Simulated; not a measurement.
# Generalised stacking fault on (111) (shuffle set) of a GaAs-GaSb solid solution (48 atoms): cheaper and dearer calculations compared, part 3 of 3

One fixed geometry of generalised stacking fault on (111) (shuffle set) of a GaAs-GaSb solid solution (48 atoms) is solved on a ladder of settings. A setting counts as converged where the r.m.s. difference of forces stays under 1 % of the r.m.s. force.

Kohn-Sham DFT, PBE, PAW (set soft_2), plane waves.

The cell: 24 Ga, 10 Sb and 14 As. The host structure and its lattice constant were typed by rule, without a check against the phase diagram. The levels lack spin–orbit coupling.

So far. Step 8 (Cutoff 250 eV): Forces differ from the reference by 20 meV/Å r.m.s., 3.9 % of their size, over a tolerance of 1 %; the energy by +1061 meV/atom and the pressure by -0.53 GPa. The setting is coarser than the default on purpose. Step 9 (Another try, on a changed input): The fault in the input: no occupation method (scf.occupations.method removed and scf.occupations.width removed). The fix is to set scf.occupations.method back to "gaussian" and set scf.occupations.width back to 0.05.

## Step 11: What the reference run shows

With the settings judged, the reference run is read for its physics.

Length of the force by element:

| element | coordination | atoms | mean length of the force (eV/Å) | spread | least | most |
| --- | --- | --- | --- | --- | --- | --- |
| As | all | 14 | 0.228 | 0.106 | 0.0618 | 0.389 |
| Ga | all | 24 | 1.15 | 0.336 | 0.0833 | 1.59 |
| Sb | all | 10 | 0.278 | 0.0974 | 0.133 | 0.417 |

Löwdin charges by element (they lack the spilled electrons, 0.021 e an atom on average):

| element | coordination | atoms | mean charge (e) | spread | least | most |
| --- | --- | --- | --- | --- | --- | --- |
| As | all | 14 | -0.0298 | 0.0036 | -0.0345 | -0.0239 |
| Ga | all | 24 | -0.101 | 0.0935 | -0.239 | 0.0609 |
| Sb | all | 10 | 0.386 | 0.0054 | 0.378 | 0.393 |

Charge against the make-up of the first shell:

| Sb neighbours of Ga | atoms | mean charge (e) |
| --- | --- | --- |
| 0 | 2 | 0.06 |
| 1 | 10 | -0.034 |
| 2 | 6 | -0.135 |
| 3 | 6 | -0.234 |

States in the cell by windows of 1 eV, zero at the Fermi level; the larger projections on atomic orbitals stand beside the total:

| from (eV) | to (eV) | total | Ga p | As p | Sb p | Ga s | As s | Ga d |
| --- | --- | --- | --- | --- | --- | --- | --- | --- |
| -18 | -16 | 0.0 | 0.0 | 0.0 | 0.0 | 0.0 | 0.0 | 0.0 |
| -16 | -15 | 135.3 | 0.1 | 0.2 | 0.2 | 0.0 | 0.4 | 133.9 |
| -15 | -14 | 104.7 | 0.0 | 0.2 | 0.1 | 0.0 | 0.1 | 104.3 |
| -14 | -13 | 0.0 | 0.0 | 0.0 | 0.0 | 0.0 | 0.0 | 0.0 |
| -13 | -12 | 1.4 | 0.1 | 0.0 | 0.0 | 0.5 | 0.6 | 0.0 |
| -12 | -11 | 13.2 | 2.3 | 0.2 | 0.3 | 2.8 | 5.9 | 0.2 |
| -11 | -10 | 23.8 | 5.2 | 0.3 | 0.3 | 2.8 | 10.3 | 0.5 |
| -10 | -9 | 9.6 | 2.5 | 0.1 | 0.1 | 0.8 | 1.0 | 0.2 |
| -9 | -8 | 0.0 | 0.0 | 0.0 | 0.0 | 0.0 | 0.0 | 0.0 |
| -8 | -7 | 0.6 | 0.0 | 0.1 | 0.2 | 0.3 | 0.0 | 0.0 |
| -7 | -6 | 26.6 | 2.0 | 5.5 | 5.2 | 12.2 | 0.8 | 0.1 |
| -6 | -5 | 10.8 | 1.1 | 2.6 | 1.8 | 3.8 | 0.7 | 0.1 |
| -5 | -4 | 5.8 | 0.7 | 1.4 | 1.1 | 1.7 | 0.5 | 0.0 |
| -4 | -3 | 27.4 | 9.7 | 8.8 | 6.3 | 1.5 | 0.4 | 0.1 |
| -3 | -2 | 32.1 | 11.0 | 12.6 | 6.9 | 0.9 | 0.2 | 0.1 |
| -2 | -1 | 32.2 | 9.8 | 13.5 | 7.9 | 0.4 | 0.1 | 0.2 |
| -1 | 0 | 8.3 | 1.9 | 3.7 | 2.5 | 0.1 | 0.0 | 0.1 |
| 0 | 1 | 3.9 | 0.9 | 0.3 | 0.3 | 1.3 | 0.6 | 0.0 |
| 1 | 2 | 21.4 | 6.8 | 3.5 | 2.5 | 4.7 | 1.6 | 0.0 |
| 2 | 3 | 27.4 | 7.9 | 5.3 | 3.3 | 5.5 | 1.4 | 0.0 |
| 3 | 4 | 27.8 | 14.9 | 3.8 | 2.4 | 1.8 | 0.7 | 0.0 |
| 4 | 5 | 34.1 | 15.6 | 5.5 | 3.7 | 2.0 | 0.5 | 0.0 |

The stored curve holds about 432 of the 672 electrons; the rest, give or take the few that broadening carries across the Fermi level, lie in deeper levels below its range.

The levels nearest the highest filled one (over half full), pooled over k-points and spins:

| level less the highest filled one (eV) | occupation |
| --- | --- |
| -0.445 | 2 |
| -0.415 | 2 |
| -0.269 | 2 |
| -0.146 | 2 |
| -0.0756 | 2 |
| 0 | 1.91 |
| 0.120 | 0.089 |
| 0.479 | 0 |
| 0.518 | 0 |
| 0.633 | 0 |
| 0.682 | 0 |
| 0.801 | 0 |

ELF in the cb plane at fractional x = 0.226, with atoms of Ga and As and Sb within 0.2 Å of it. It is the smooth field of the valence electrons, not physical close to the nuclei.

Values, 10 rows by 16 columns, each cell a mean:
```
0.61 0.61 0.12 0.18 0.20 0.04 0.11 0.25 0.23 0.55 0.61 0.64 0.15 0.22 0.26 0.07
0.27 0.54 0.10 0.02 0.03 0.01 0.12 0.17 0.13 0.63 0.29 0.53 0.13 0.02 0.04 0.02
0.55 0.54 0.07 0.06 0.13 0.07 0.23 0.34 0.23 0.56 0.54 0.56 0.10 0.06 0.15 0.08
0.39 0.27 0.04 0.18 0.27 0.28 0.57 0.70 0.46 0.19 0.39 0.30 0.04 0.18 0.29 0.27
0.04 0.03 0.02 0.21 0.13 0.29 0.62 0.36 0.47 0.04 0.04 0.04 0.02 0.20 0.15 0.24
0.05 0.05 0.04 0.25 0.16 0.30 0.63 0.44 0.45 0.03 0.04 0.06 0.04 0.26 0.19 0.26
0.19 0.23 0.26 0.58 0.58 0.29 0.41 0.53 0.27 0.03 0.17 0.23 0.29 0.49 0.55 0.34
0.24 0.15 0.49 0.53 0.57 0.27 0.05 0.10 0.05 0.05 0.23 0.15 0.46 0.26 0.27 0.32
0.23 0.09 0.51 0.44 0.47 0.27 0.02 0.03 0.02 0.06 0.23 0.09 0.45 0.17 0.17 0.30
0.53 0.34 0.38 0.57 0.59 0.17 0.05 0.18 0.16 0.20 0.52 0.35 0.40 0.39 0.40 0.24
```
Columns run along c (16.0 Å, from fractional 0.21 to 1.00 of the cell), rows up along b (7.2 Å). Atoms in or near the plane, at fractional coordinates: Ga at (0.94, 0.50), As at (0.23, 0.83), Ga at (0.27, 0.16), As at (0.40, 0.17), Ga at (0.44, 0.50), As at (0.56, 0.50), Ga at (0.60, 0.84), As at (0.73, 0.83), Ga at (0.77, 0.17), Sb at (0.90, 0.16).

Electrostatic potential energy in the cb plane at fractional x = 0.226, with atoms of Ga and As and Sb within 0.2 Å of it. With pseudopotentials it is smooth inside the atoms' cores, unlike the true potential.

Ten even steps from '0' (-15 eV) to '9' (12 eV), each cell a mean:
```
43468999999999999998643578864357899998889999
36337999999999999997200048734634899999999999
89836999999999999986000027539972799999999999
79726999999999999986100027538962799999999999
34348999999999999997410158733435899999999999
54579999999988999998755689875468999999998899
98899999998766789875568899998899999999876678
99999999987310368733336899999999999998620147
99999999985000047439944899999999999998300015
99999999984000037459953899999999999997300005
99999999986100158626625899999999999998500026
99999999998533588853358999999999999998743368
99877899987677899988889999999877789886556789
97422588733358999999999999998632368741014799
85000167448726999999999999997300026510001689
83000047369935899999999999996100015400000489
84000057348726899999999999997200026500000589
87311478632248999999999999998621257730003799
87767899876789999999888899998776789875457899
```
Columns run along c (16.0 Å, from fractional 0.21 to 1.00 of the cell; values clipped at the 3rd and 97th percentile), rows up along b (7.2 Å). Atoms in or near the plane, at fractional coordinates: Ga at (0.94, 0.50), As at (0.23, 0.83), Ga at (0.27, 0.16), As at (0.40, 0.17), Ga at (0.44, 0.50), As at (0.56, 0.50), Ga at (0.60, 0.84), As at (0.73, 0.83), Ga at (0.77, 0.17), Sb at (0.90, 0.16).

Mean Löwdin charges: As -0.03, Ga -0.10, Sb +0.39 e. Charges this small depend on the projection, at times even in sign. The charge on Ga changes by -0.099 e for each Sb neighbour that takes the place of another kind, on average. Just under the Fermi level the largest share is As p (44 % of the projected weight), just over it Ga s (36 % of the projected weight).

## Step 12: Distances and neighbours

These statistics describe the geometry on which the runs were made.

Density 5.46 g/cm³, 24.96 Å³ an atom.

Pair distribution functions g(r), in bins of 0.2 Å:

| r (Å) | total | Ga-Ga | Ga-As | Ga-Sb | As-As | As-Sb | Sb-Sb |
| --- | --- | --- | --- | --- | --- | --- | --- |
| 2.50 | 6.20 | 0.00 | 12.45 | 12.40 | 0.00 | 0.00 | 0.00 |
| 2.70 | 0.00 | 0.00 | 0.00 | 0.00 | 0.00 | 0.00 | 0.00 |
| 2.90 | 0.00 | 0.00 | 0.00 | 0.00 | 0.00 | 0.00 | 0.00 |
| 3.10 | 0.00 | 0.00 | 0.00 | 0.00 | 0.00 | 0.00 | 0.00 |
| 3.30 | 0.00 | 0.00 | 0.00 | 0.00 | 0.00 | 0.00 | 0.00 |
| 3.50 | 0.00 | 0.00 | 0.00 | 0.00 | 0.00 | 0.00 | 0.00 |
| 3.70 | 0.00 | 0.00 | 0.00 | 0.00 | 0.00 | 0.00 | 0.00 |
| 3.90 | 0.21 | 0.42 | 0.00 | 0.00 | 0.00 | 0.65 | 0.60 |
| 4.10 | 6.60 | 13.20 | 0.00 | 0.00 | 13.45 | 13.60 | 11.75 |
| 4.30 | 0.18 | 0.35 | 0.00 | 0.00 | 0.26 | 0.18 | 1.02 |
| 4.50 | 0.08 | 0.00 | 0.14 | 0.19 | 0.00 | 0.00 | 0.00 |
| 4.70 | 0.22 | 0.00 | 0.32 | 0.63 | 0.00 | 0.00 | 0.00 |
| 4.90 | 4.62 | 0.00 | 9.47 | 8.89 | 0.00 | 0.00 | 0.00 |
| 5.10 | 0.16 | 0.00 | 0.22 | 0.47 | 0.00 | 0.00 | 0.00 |
| 5.30 | 0.00 | 0.00 | 0.00 | 0.00 | 0.00 | 0.00 | 0.00 |
| 5.50 | 0.03 | 0.00 | 0.00 | 0.00 | 0.16 | 0.11 | 0.00 |
| 5.70 | 0.08 | 0.21 | 0.00 | 0.00 | 0.00 | 0.00 | 0.60 |
| 5.90 | 1.55 | 3.10 | 0.00 | 0.00 | 2.99 | 3.60 | 1.95 |
| 6.10 | 0.13 | 0.18 | 0.04 | 0.16 | 0.13 | 0.09 | 0.52 |
| 6.30 | 2.76 | 0.00 | 5.57 | 5.50 | 0.00 | 0.00 | 0.00 |
| 6.50 | 0.11 | 0.00 | 0.24 | 0.19 | 0.00 | 0.00 | 0.00 |
| 6.70 | 0.02 | 0.00 | 0.03 | 0.05 | 0.00 | 0.00 | 0.00 |
| 6.90 | 0.14 | 0.28 | 0.00 | 0.00 | 0.21 | 0.14 | 0.80 |
| 7.10 | 4.18 | 8.35 | 0.00 | 0.00 | 8.85 | 8.31 | 7.59 |
| 7.30 | 0.38 | 0.53 | 0.16 | 0.33 | 0.46 | 0.38 | 1.08 |
| 7.50 | 1.69 | 0.12 | 3.39 | 3.05 | 0.00 | 0.18 | 0.17 |
| 7.70 | 0.93 | 0.00 | 1.82 | 1.91 | 0.00 | 0.00 | 0.00 |
| 7.90 | 0.09 | 0.00 | 0.14 | 0.22 | 0.00 | 0.00 | 0.00 |

Bonds by pair of elements; cutoffs follow the first minimum of g(r), held within bounds set by covalent radii, and pairs that aren't listed don't count as bonded:

| pair A-B | cutoff (Å) | bonds | mean length (Å) | spread (Å) | shortest (Å) | B about A | A about B |
| --- | --- | --- | --- | --- | --- | --- | --- |
| Ga-As | 2.98 | 56 | 2.53 | 0.014 | 2.50 | 2.33 | 4 |
| Ga-Sb | 3.05 | 40 | 2.53 | 0.015 | 2.50 | 1.67 | 4 |

How many atoms have how many bonded neighbours:

| element | mean | 4 |
| --- | --- | --- |
| As | 4 | 14 |
| Ga | 4 | 24 |
| Sb | 4 | 10 |

Rings of the network by King's shortest-path rule, up to 12 atoms, one path for each pair of neighbours; H, halogens, alkali and alkaline-earth atoms are left out, and the last column divides by all other atoms, bonded or not:

| ring size (atoms) | rings | per network atom |
| --- | --- | --- |
| 6 | 94 | 1.96 |

By these cutoffs all As atoms have 4, all Ga atoms have 4 and all Sb atoms have 4 bonded neighbours. All rings counted have 6 atoms.

A closer look about Ga23, which bears the longest force: 8 atoms, nearest first, numbered in the order of the input, with positions taken from that point.

| atom | x | y | z | distance (Å) | bonds | Löwdin charge (e) | Fx | Fy | Fz (eV/Å) |
| --- | --- | --- | --- | --- | --- | --- | --- | --- | --- |
| Ga23 | 0.00 | 0.00 | 0.00 | 0.00 | 4 | -0.13 | 1.28 | 0.43 | 0.83 |
| Sb2 | -2.06 | 1.18 | -0.84 | 2.52 | 4 | 0.39 | -0.11 | 0.10 | -0.39 |
| As24 | 0.01 | -0.01 | 2.53 | 2.53 | 4 | -0.03 | 0.01 | 0.10 | -0.15 |
| Sb22 | 0.01 | -2.39 | -0.85 | 2.54 | 4 | 0.38 | -0.03 | -0.11 | 0.09 |
| As6 | 2.08 | 1.18 | -0.87 | 2.55 | 4 | -0.03 | -0.35 | -0.03 | 0.11 |
| Ga5 | 1.74 | 1.18 | -3.38 | 3.98 | 4 | -0.13 | -0.86 | 0.46 | 0.73 |
| Ga3 | -2.06 | 3.55 | -0.01 | 4.10 | 4 | -0.13 | -0.84 | 0.79 | 0.95 |
| Ga15 | -2.04 | -1.19 | 3.36 | 4.11 | 4 | -0.03 | -0.11 | -0.07 | -1.11 |

The column of bonds counts only the pairs Ga-As within 2.98 Å, Ga-Sb within 3.05 Å; other neighbours, such as metal atoms beside each other in a compound, aren't counted, and periodic images can show an atom twice.

## Step 13: What came out

```yaml
free_energy_per_atom: -4658.9890 eV/atom
density: 5.46 g/cm³
pressure: 3.512 GPa
r_m_s_force_component: 0.5003 eV/Å
wall_time_of_the_7_dft_runs: 9.4 min
```

In words: No finished run tests a higher cutoff or a denser k-mesh on its own, so convergence there is open, and in a cell without a clear gap sampling can be the largest error. Of the numerical variants, support functions high (0.017 %) and support functions low (0.12 %) stay within 1 % of the reference; cutoff 250 eV (3.9 %) lies over 1 %. Among the changes of functional, dispersion, potentials or spin set against this reference, functional LDA moves the forces most, by 38 meV/Å r.m.s. (7.6 %). At 48 atoms the fastest of the runs at a preset level, support functions low, takes roughly 2.2 times the time of plane waves (whose run also made extra analyses, so the like-for-like ratio is larger), in 11 SCF cycles against 8. Differences between support functions and plane waves include what basis error the plane-wave run still has.

Counting bands leaves a spacing of only 0.12 eV (on the run's k-points), which the smearing bridges: 2 levels are partly filled by over 2 %, so a gap, if any, is small at this level. Counting bonds as in the table, all As atoms have 4, all Ga atoms have 4 and all Sb atoms have 4 bonded neighbours.

What to keep in mind: The geometry was built by rule, was displaced at random and isn't relaxed at this level: its force components are 0.50 eV/Å r.m.s. The pressure of 3.5 GPa belongs to a cell and atoms that aren't relaxed at this level.

Wall times in the study that this comes from, which may hold more runs than are used here (Ga12Sb5As7, 48 atoms, k-mesh 2×2×1), all on 4 threads of Intel Xeon 6975P-C (Granite Rapids), shared host:

| run | level | cutoff | wall time |
| --- | --- | --- | --- |
| SCF and DOS | PBE | 420 eV | 38 s |
| SCF and DOS | PBE+D3(BJ) | 420 eV | 35 s |
| SCF | PBE, high-accuracy support functions | 420 eV | 5.3 min |
| SCF and DOS | BLYP | 420 eV | 35 s |
| SCF and DOS | LDA | 420 eV | 36 s |
| SCF | PBE, low-accuracy support functions | 420 eV | 83 s |
| SCF and DOS (altered settings) | PBE | 250 eV | 18 s |

[Logs are printed without paths, hosts, clocks, repeated set-up lines and the standing remarks that a program may print on its own settings, such as how far it seeks lower states.]

[Hosts, paths, dates, database ids (printed as entryN), source tags and the programs' standing remarks are cut or masked in the printed files.]
